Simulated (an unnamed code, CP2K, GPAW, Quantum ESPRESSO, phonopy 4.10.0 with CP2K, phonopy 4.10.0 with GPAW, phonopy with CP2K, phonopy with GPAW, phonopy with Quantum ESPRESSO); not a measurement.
# PbS2 (P-6m2): frozen phonons in the unit cell, part 2 of 2

Aim: the zone-centre modes of PbS2 (P-6m2) from the forces on displaced atoms, in more than one program.

Quantum ESPRESSO 7.5; DFT LDA, scalar-relativistic, plane waves, JTH PAW pseudopotentials (first level; the others are named where they enter).

So far, highest optical zone-centre mode (no LO-TO term) (cm⁻¹): step 5 (force constants by phonopy, Quantum ESPRESSO LDA (own cell)) 302.

## Step 8: From forces to phonons, CP2K LDA DZVP-MOLOPT-SR-GTH

Level of this step: DFT LDA, Gaussian and plane waves, DZVP-MOLOPT-SR-GTH basis, GTH pseudopotentials (phonopy 4.10.0 with CP2K).

phonons.py reads:

```python
import numpy as np
import phonopy

ph = phonopy.load('phonopy_disp.yaml', produce_fc=False, is_nac=False)
f = np.load('forces.npy')
ph.forces = f - f.mean(axis=1, keepdims=True)
ph.produce_force_constants()
ph.symmetrize_force_constants()
ph.run_qpoints([[0, 0, 0]])
print('THz', np.round(ph.qpoints.frequencies[0], 3))
ph.set_irreps([0, 0, 0], degeneracy_tolerance=0.05)
ph.show_irreps()
```

The run is started by

```sh
$ python phonons.py
```

Output:

```text
THz [-3.909 -3.909 -0.    -0.     0.     4.765  4.765  7.774  9.296]

-------------------------------
  Irreducible representations
-------------------------------
q-point: [0. 0. 0.]
Point group: -6m2
Point group at q-point: -6m2

Original rotation matrices:

     1         2         3         4         5         6
 --------  --------  --------  --------  --------  --------
  1  0  0  -1  1  0   0 -1  0   1  0  0  -1  1  0   0 -1  0
  0  1  0  -1  0  0   1 -1  0   0  1  0  -1  0  0   1 -1  0
  0  0  1   0  0 -1   0  0  1   0  0 -1   0  0  1   0  0 -1

     7         8         9        10        11        12
 --------  --------  --------  --------  --------  --------
  0 -1  0   1  0  0  -1  1  0   0 -1  0   1  0  0  -1  1  0
 -1  0  0   1 -1  0   0  1  0  -1  0  0   1 -1  0   0  1  0
  0  0 -1   0  0  1   0  0 -1   0  0  1   0  0 -1   0  0  1

Transformation matrix:

 1.000 -0.000  0.000
 0.000  1.000  0.000
 0.000  0.000  1.000

Rotation matrices after transformation matrix:

     E        S3        C3        sgh       C3        S3
 --------  --------  --------  --------  --------  --------
  1  0  0  -1  1  0   0 -1  0   1  0  0  -1  1  0   0 -1  0
  0  1  0  -1  0  0   1 -1  0   0  1  0  -1  0  0   1 -1  0
  0  0  1   0  0 -1   0  0  1   0  0 -1   0  0  1   0  0 -1

    C'2       sgv       C'2       sgv       C'2       sgv
 --------  --------  --------  --------  --------  --------
  0 -1  0   1  0  0  -1  1  0   0 -1  0   1  0  0  -1  1  0
 -1  0  0   1 -1  0   0  1  0  -1  0  0   1 -1  0   0  1  0
  0  0 -1   0  0  1   0  0 -1   0  0  1   0  0 -1   0  0  1

Character table:

  1 (  -3.909): E''
    ( 2,   0.0) ( 1,   0.0) ( 1, 180.0) ( 2, 180.0) ( 1, 180.0) ( 1,   0.0)
    ( 0,   0.0) ( 0,   0.0) ( 0,   0.0) ( 0,   0.0) ( 0,   0.0) ( 0,   0.0)

  3 (  -0.000): Not found. Try adjusting tolerance value in IRREPS.
    ( 3,   0.0) ( 2, 180.0) ( 0,   0.0) ( 1,   0.0) ( 0,   0.0) ( 2, 180.0)
    ( 1, 180.0) ( 1,   0.0) ( 1, 180.0) ( 1,   0.0) ( 1, 180.0) ( 1,   0.0)

  6 (   4.765): E'
    ( 2,   0.0) ( 1, 180.0) ( 1, 180.0) ( 2,   0.0) ( 1, 180.0) ( 1, 180.0)
    ( 0,   0.0) ( 0,   0.0) ( 0,   0.0) ( 0,   0.0) ( 0,   0.0) ( 0,   0.0)

  8 (   7.774): A2''
    ( 1,   0.0) ( 1, 180.0) ( 1,   0.0) ( 1, 180.0) ( 1,   0.0) ( 1, 180.0)
    ( 1, 180.0) ( 1,   0.0) ( 1, 180.0) ( 1,   0.0) ( 1, 180.0) ( 1,   0.0)

  9 (   9.296): A1'
    ( 1,   0.0) ( 1,   0.0) ( 1,   0.0) ( 1,   0.0) ( 1,   0.0) ( 1,   0.0)
    ( 1,   0.0) ( 1,   0.0) ( 1,   0.0) ( 1,   0.0) ( 1,   0.0) ( 1,   0.0)
```

Worked out from the results:

| Property | Result |
| --- | --- |
| highest optical zone-centre mode (no LO-TO term) | 310.1 cm⁻¹ |
| lowest optical zone-centre mode | -130.4 cm⁻¹ |

No LO-TO term; unit eigenvectors of the mass-weighted matrix. The modes at Γ (shares of kinetic energy by element, %) (negative means imaginary):

```tsv
mode	frequency (cm⁻¹)	Pb %	S %
1	-130.4	0	100
2	-130.4	0	100
3	0.0	76	24
4	0.0	76	24
5	0.0	76	24
6	158.9	24	76
7	158.9	24	76
8	259.3	24	76
9	310.1	0	100
```

The highest optical mode goes from 302 cm⁻¹ in the first level to 310 cm⁻¹ in the same cell.

## Step 9: Side by side: Quantum ESPRESSO LDA JTH PAW 40 (own cell) and CP2K LDA DZVP-MOLOPT-SR-GTH 800

Modes are matched by rank at each shared wavevector, so modes of unlike symmetry can be paired where their order differs.

Worked out from the results:

| Item | Value |
| --- | --- |
| root-mean-square difference | 5.9 cm⁻¹ |
| largest difference | 7.64 cm⁻¹ |

Mode numbers are those of the first run; the acoustic modes at Γ are left out. Frequencies side by side, by row:

```tsv
q (reciprocal lattice)	mode	Quantum ESPRESSO LDA JTH PAW 40 (own cell) (cm⁻¹)	CP2K LDA DZVP-MOLOPT-SR-GTH 800 (cm⁻¹)
0 0 0	1	-124.9	-130.4
0 0 0	2	-124.9	-130.4
0 0 0	6	165.4	158.9
0 0 0	7	165.4	158.9
0 0 0	8	261.9	259.3
0 0 0	9	302.4	310.1
```

The largest difference on the solved modes is 7.6 cm⁻¹, 2.5 % of the first level's highest frequency, between 302 and 310 cm⁻¹ as paired by rank.

## Step 10: Relaxing the atoms, GPAW LDA dzp

The cell is kept, and the atoms are brought to rest at this level, so that the force constants belong to its own geometry. Atomic orbitals (dzp) on a grid make a smaller and less complete basis than plane waves.

This step: DFT LDA, scalar-relativistic, numerical atomic orbitals (dzp), GPAW PAW setups (GPAW 26.7.0).

relax.py reads:

```python
import os
import numpy as np
from ase.io import read, write
from gpaw import GPAW, FermiDirac
from ase.constraints import FixSymmetry
from ase.optimize import BFGS

def calculator(label):
    return GPAW(mode='lcao', basis='dzp', h=0.14, xc='LDA', kpts={'size': (15, 15, 1), 'gamma': True},
                occupations=FermiDirac(0.1), convergence={'density': 1e-7}, maxiter=200, txt=label + '.txt')

atoms = read('POSCAR')
atoms.set_constraint(FixSymmetry(atoms, symprec=1e-3))
atoms.calc = calculator('relax')
opt = BFGS(atoms, trajectory='relax.traj')
if not opt.run(fmax=0.002, steps=80):
    raise RuntimeError('relaxation not converged')
print('cell', atoms.cell.cellpar().round(4), 'volume per atom', round(atoms.get_volume() / len(atoms), 4))
```

POSCAR reads:

```
Pb S 
 1.0000000000000000
     3.6635283142702404    0.0000000000000000    0.0000000000000000
    -1.8317641821351205    3.1727085732078519    0.0000000000000000
     0.0000000000000000    0.0000000000000000   20.0000000000000000
 Pb  S  
   1   2
Direct
  0.3333333333333333  0.6666666666666666  0.5000000000000000
  0.6666666666666665  0.3333333333333334  0.5830915000000000
  0.6666666666666665  0.3333333333333334  0.4169085000000000
```

The run is started by

```sh
$ mpirun -n 2 gpaw python relax.py
```

Output:

```text
[clock times left out]
Step          Energy          fmax
BFGS:    0      -12.008098        0.228220
BFGS:    1      -12.009473        0.194250
BFGS:    2      -12.012915        0.026303
BFGS:    3      -12.012969        0.002712
BFGS:    4      -12.012969        0.000097
cell [  3.6635   3.6635  20.      90.      90.     120.    ] volume per atom 77.4887
cell [  3.6635   3.6635  20.      90.      90.     120.    ] volume per atom 77.4887
```

Hardware: 2 MPI ranks of Arm Neoverse V1, shared host.

Relaxation path:

```tsv
step	energy less that of the first step (eV)	largest force (eV/Å)
1	0.0000	0.2282
2	-0.0014	0.1943
3	-0.0048	0.0263
4	-0.0049	0.0027
5	-0.0049	0.0001
```

The atoms that moved most (Å):

```tsv
atom	dx	dy	dz	length
S2	0.000	0.000	0.020	0.020
S3	0.000	0.000	-0.020	0.020
```

Final coordinates:

```
CELL_PARAMETERS angstrom
3.66353 0.00000 0.00000
-1.83176 3.17271 0.00000
0.00000 0.00000 20.00000
ATOMIC_POSITIONS crystal
Pb 0.33333 0.66667 0.50000
S 0.66667 0.33333 0.58409
S 0.66667 0.33333 0.41591
```

The free energy falls by 1.6 meV an atom, and the optimiser's largest gradient ends at 9.7e-5 eV/Å.

## Step 11: Forces on displaced atoms, GPAW LDA dzp

In this tall cell the chosen directions point almost along c, so the in-plane shifts are only some thousandths of an Å and the in-plane and shear modes carry more noise.

forces.py reads:

```python
import os
import numpy as np
from ase.io import read, write
from gpaw import GPAW, FermiDirac
from glob import glob
from ase.parallel import parprint, world

def calculator(label):
    return GPAW(mode='lcao', basis='dzp', h=0.14, xc='LDA', kpts={'size': (15, 15, 1), 'gamma': True},
                occupations=FermiDirac(0.1), convergence={'density': 1e-7}, maxiter=200, txt=label + '.txt')

forces = []
for name in sorted(glob('POSCAR-*')):
    atoms = read(name, format='vasp')
    atoms.calc = calculator(name.replace('POSCAR', 'disp'))
    forces.append(atoms.get_forces())
    parprint(name, 'energy', round(atoms.get_potential_energy(), 6), 'eV  largest force', round(float(abs(forces[-1]).max()), 5), 'eV/A', flush=True)
if world.rank == 0:
    np.save('forces.npy', np.array(forces))
```

POSCAR reads:

```
Pb S 
 1.0000000000000000
     3.6635283142702404    0.0000000000000000    0.0000000000000000
    -1.8317641821351205    3.1727085732078519    0.0000000000000000
     0.0000000000000000    0.0000000000000000   20.0000000000000000
 Pb  S  
   1   2
Direct
  0.3333333333333332  0.6666666666666666  0.5000000000000000
  0.6666666666666665  0.3333333333333333  0.5840859000000000
  0.6666666666666665  0.3333333333333333  0.4159141000000000
```

displace.py reads:

```python
import phonopy
from phonopy.interface.calculator import read_crystal_structure, write_supercells_with_displacements

cell, info = read_crystal_structure('POSCAR', interface_mode='vasp')
ph = phonopy.Phonopy(cell, supercell_matrix=[1, 1, 1], primitive_matrix='P')
ph.generate_displacements(distance=0.01)
write_supercells_with_displacements('vasp', ph.supercell, ph.supercells_with_displacements)
ph.save('phonopy_disp.yaml')
print(len(ph.supercells_with_displacements), 'displaced supercells of', len(ph.supercell), 'atoms')
```

The run is started by

```sh
$ python displace.py
$ mpirun -n 2 gpaw python forces.py
```

Output:

```text
POSCAR-001 energy -11.989409 eV  largest force 0.12707 eV/A
POSCAR-002 energy -11.989136 eV  largest force 0.08359 eV/A
POSCAR-003 energy -11.989975 eV  largest force 0.10447 eV/A
```

Numbers from this step:

* net force left over, by displaced cell: 0.00556, 0.00218, 0.02007 eV/Å

The largest force components lie between 0.084 and 0.13 eV/Å. The forces don't sum to zero: up to 0.020 eV/Å is left over, a ripple of the grid that the frequencies inherit.

## Step 12: Force constants by phonopy, GPAW LDA dzp

phonons.py is that of step 8.

The run is started by

```sh
$ python phonons.py
```

Output:

```text
THz [-3.54  -3.54  -0.    -0.    -0.     5.058  5.058  8.01   9.488]

-------------------------------
  Irreducible representations
-------------------------------
q-point: [0. 0. 0.]
Point group: -6m2
Point group at q-point: -6m2

Original rotation matrices:

     1         2         3         4         5         6
 --------  --------  --------  --------  --------  --------
  1  0  0  -1  1  0   0 -1  0   1  0  0  -1  1  0   0 -1  0
  0  1  0  -1  0  0   1 -1  0   0  1  0  -1  0  0   1 -1  0
  0  0  1   0  0 -1   0  0  1   0  0 -1   0  0  1   0  0 -1

     7         8         9        10        11        12
 --------  --------  --------  --------  --------  --------
[...]
Transformation matrix:

 1.000 -0.000  0.000
 0.000  1.000  0.000
 0.000  0.000  1.000

Rotation matrices after transformation matrix:

     E        S3        C3        sgh       C3        S3
 --------  --------  --------  --------  --------  --------
[...]
C'2       sgv       C'2       sgv       C'2       sgv
 --------  --------  --------  --------  --------  --------
[...]
-1  0  0   1 -1  0   0  1  0  -1  0  0   1 -1  0   0  1  0
  0  0 -1   0  0  1   0  0 -1   0  0  1   0  0 -1   0  0  1

Character table:

  1 (  -3.540): E''
    ( 2,   0.0) ( 1,   0.0) ( 1, 180.0) ( 2, 180.0) ( 1, 180.0) ( 1,   0.0)
    ( 0,   0.0) ( 0,   0.0) ( 0,   0.0) ( 0,   0.0) ( 0,   0.0) ( 0,   0.0)

  3 (  -0.000): Not found. Try adjusting tolerance value in IRREPS.
    ( 3,   0.0) ( 2, 180.0) ( 0,   0.0) ( 1,   0.0) ( 0,   0.0) ( 2, 180.0)
[...]
6 (   5.058): E'
[...]
8 (   8.010): A2''
[...]
9 (   9.488): A1'
    ( 1,   0.0) ( 1,   0.0) ( 1,   0.0) ( 1,   0.0) ( 1,   0.0) ( 1,   0.0)
    ( 1,   0.0) ( 1,   0.0) ( 1,   0.0) ( 1,   0.0) ( 1,   0.0) ( 1,   0.0)
```

Numbers from this step:

* highest optical zone-centre mode (no LO-TO term): 316.5 cm⁻¹
* lowest optical zone-centre mode: -118.1 cm⁻¹

No LO-TO term; unit eigenvectors of the mass-weighted matrix. Modes at Γ, with each element's share of the kinetic energy (negative means imaginary):

```tsv
mode	frequency (cm⁻¹)	Pb %	S %
1	-118.1	0	100
2	-118.1	0	100
3	0.0	76	24
4	0.0	76	24
5	0.0	76	24
6	168.7	24	76
7	168.7	24	76
8	267.2	24	76
9	316.5	0	100
```

The highest optical mode goes from 302 cm⁻¹ in the first level to 316 cm⁻¹ in the same cell.

## Step 13: The two compared: Quantum ESPRESSO LDA JTH PAW 40 (own cell) and GPAW LDA dzp

Modes are paired by rank here, not by symmetry.

Numbers from this step:

* root-mean-square difference: 7.55 cm⁻¹
* largest difference: 14.07 cm⁻¹

Mode numbers are those of the first run; the acoustic modes at Γ are left out. Frequencies side by side, by row:

```tsv
q (reciprocal lattice)	mode	Quantum ESPRESSO LDA JTH PAW 40 (own cell) (cm⁻¹)	GPAW LDA dzp (cm⁻¹)
0 0 0	1	-124.9	-118.1
0 0 0	2	-124.9	-118.1
0 0 0	6	165.4	168.7
0 0 0	7	165.4	168.7
0 0 0	8	261.9	267.2
0 0 0	9	302.4	316.5
```

The largest difference on the solved modes is 14.1 cm⁻¹, 4.7 % of the first level's highest frequency, between 302 and 316 cm⁻¹ as paired by rank.

## Step 14: The ladder

Results are set side by side.

Optical modes at the zone centre, no LO-TO term. Levels:

```tsv
level	volume (Å³/atom)	highest (cm⁻¹)	median (cm⁻¹)	lowest optical (cm⁻¹)	imaginary modes
Quantum ESPRESSO LDA JTH PAW 40 (own cell)	77.49	302.4	165.4	-124.9	2
CP2K LDA DZVP-MOLOPT-SR-GTH 800	77.49	310.1	158.9	-130.4	2
GPAW LDA dzp	77.49	316.5	168.7	-118.1	2
```

The highest mode spans 302.4 to 316.5 cm⁻¹ over the rows.

## Step 15: Results

- space group after relaxation: P-6m2
- highest and lowest optical mode, Quantum ESPRESSO LDA JTH PAW 40 (own cell): 302 and -125 cm⁻¹
- highest and lowest optical mode, CP2K LDA DZVP-MOLOPT-SR-GTH 800: 310 and -130 cm⁻¹
- highest and lowest optical mode, GPAW LDA dzp: 316 and -118 cm⁻¹
- highest optical zone-centre mode (no LO-TO term) (first level): 302.4 cm⁻¹

**Reading.** With Quantum ESPRESSO LDA the optical modes of PbS2 at the zone centre run from 125i to 302 cm⁻¹, so the structure is a saddle point at this level. In the first level's cell, CP2K LDA DZVP-MOLOPT-SR-GTH 800 misses Quantum ESPRESSO LDA JTH PAW 40 by 2.0 %, and GPAW LDA dzp, the farthest, misses it by 2.5 % of its highest frequency (root mean square). CP2K LDA DZVP-MOLOPT-SR-GTH 800 and GPAW LDA dzp stand 3.3 % apart by the same measure. Imaginary modes count as negative numbers here; near zero a small change of the force constants moves a frequency far, so these shares overstate differences in soft modes and another measure could rank the levels otherwise. The levels ran on unlike k meshes (12×12×1 and 15×15×1), which enters the differences in a metal. The forces of GPAW LDA dzp don't sum to zero, a ripple of the grid, which takes part in the differences above. Where modes are paired by rank, a crossing of modes can hide larger changes than these shares show. Every level has imaginary modes at the zone centre, so this structure is a saddle point. These are harmonic frequencies at zero temperature: anharmonic shifts and linewidths and thermal expansion are left out. Spin-orbit coupling is left out, which can matter for the heavy elements here. The sheet is repeated along c with vacuum between and no cut of the Coulomb interaction. The functional closes or nearly closes the gap here, so the crystal was run with smearing as for a metal, whatever it is in nature. The unnamed code's run uses PAW files made for PBE under another functional. The sheet was typed on a prototype. The electrons are smeared by 0.0999611 and 0.1 eV in the forces, which acts like an electron temperature; in a metal or semimetal, modes can move by several per cent with it and with the k mesh.

[Host names and launcher messages were left out of these logs when they were recorded.]

[Logs are printed without paths, hosts, clocks, repeated set-up lines and the standing remarks that a program may print on its own settings, such as how far it seeks lower states.]

[Hosts, paths, dates, database ids (printed as entryN), source tags and the programs' standing remarks are cut or masked in the printed files.]
